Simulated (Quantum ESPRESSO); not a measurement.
Entries from a set of simulations; values are calculated unless marked as measured.

## Collinear magnetic orders of two Co on Sn sites of SnO2, 3.71 Å apart with Quantum ESPRESSO

The cell holds 18 atoms: 2 Co, 12 O and 4 Sn. Its edges and angles: a = 4.737 Å, b = 4.737 Å, c = 9.558 Å, α = 90.0°, β = 90.0°, γ = 90.0°. It derives from SnO2.

- method: PBE; plane waves with GBRV 1.5 PBE potentials, no spin-orbit coupling (and 1 further level or step)
- program: Quantum ESPRESSO 7.5
- settings of one run: GBRV 1.5 PBE, cutoff 544.23 eV, 5×5×3 k-mesh, 105 bands, fermi-dirac occupations, smearing width 0.05 eV, collinear spin, SCF threshold 3.60e-8, mesh matched on, starting moments on Co, summing to 5.4 μB
- cost: 2 runs, 12 min in all on 4 MPI ranks of Arm Neoverse V2, shared host (the runs of this entry)
- notes: The run is spin-polarised, with a total moment of 2.62 μB a cell (absolute 3.02). The smearing term is large for its width, so states at the Fermi level are partly filled: at this level the cell is a metal or has a gap of a few widths at most. The cell was built by rule and the atoms were not relaxed, which can move these energies.
- lowest state found: ferromagnetic (from ferro ++)
- largest site moment: 0.977 μB
- next state with moments: antiferromagnetic, 65.8 meV a seeded atom higher

Only these 2 starts were compared; other wavevectors, canted and longer-period orders were not. No Hubbard term acts here. In such compounds local and semilocal functionals without one often delocalise the d electrons, and can shrink or lose moments and miss the size, sign and order of the couplings.

[Hosts, paths, dates, database ids (printed as entryN), source tags and the programs' standing remarks are cut or masked in the printed files.]

[Where a cell is said to come from a database of computed structures, the database is the Materials Project.]
